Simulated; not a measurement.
Entries from a set of simulations; values are calculated unless marked as measured.

**Stretching the Ta chain started as a zigzag**

The cell holds 2 atoms: 2 Ta. Cell: a = 9.000 Å, b = 7.500 Å, c = 5.207 Å, α = 90.0°, β = 90.0°, γ = 90.0°. Vacuum lies along a and b. The structure's axis is c.

```xyz
2
Lattice="9.0000 0.0000 0.0000 0.0000 7.5000 0.0000 0.0000 0.0000 5.2070" Properties=species:S:1:pos:R:3
Ta    4.5025    3.7500    0.0000
Ta    4.4975    3.7500    2.6035
```

- method: DFT PBE, plane waves, PAW; relaxation at a fixed period (and 3 further levels or steps)
- program: unnamed code
- settings of one run: stretch 1.3, cutoff 420 eV, 1×1×16 k-mesh, smearing width 0.05 eV, collinear spin, starting moments 2 2 μB
- cost: 20 runs, 21 min in all on 4 threads of Arm Neoverse V2, shared host (the runs of this entry)
- notes: In doubt: warnings of the run leave room for a lower electronic state (in some of the runs), so energies may not be the lowest and differences between runs may mislead. The run is spin-polarised, with a total moment of 2.28 μB a cell (absolute 2.28). Values taken over the cell’s volume include its vacuum. Spin-orbit coupling is left out. At 0.88 times the period the energy lies 1272 meV a cell under that at the relaxed period, so the relaxed period is not the lowest point of this series. Spin-orbit coupling is left out, which matters for the bands of heavy atoms. No search over magnetic orders was made; another may lie lower.
- relaxed cell length: 4.005 Å
- conductance at period × 0.88: 3.86 G₀
- conductance at period × 1.0: 2.98 G₀
- conductance at period × 1.13: 3.30 G₀
- conductance at period × 1.3: 5.00 G₀
- absolute moment at period × 0.88: 0 μB
- absolute moment at period × 1.0: 0 μB
- absolute moment at period × 1.3: 2.28 μB

The moment is 0.00 μB at the shortest period and 2.28 μB at the longest; it jumps by 1.52 μB between two neighbouring lengths, a change of magnetic state rather than a smooth growth. The conductance goes from 3.86 G₀ at the shortest period to 5.00 G₀ at the longest, while the magnetic state changes too.

[Logs are printed without paths, hosts, clocks, repeated set-up lines and the standing remarks that a program may print on its own settings, such as how far it seeks lower states.]

[Hosts, paths, dates, database ids (printed as entryN), source tags and the programs' standing remarks are cut or masked in the printed files.]
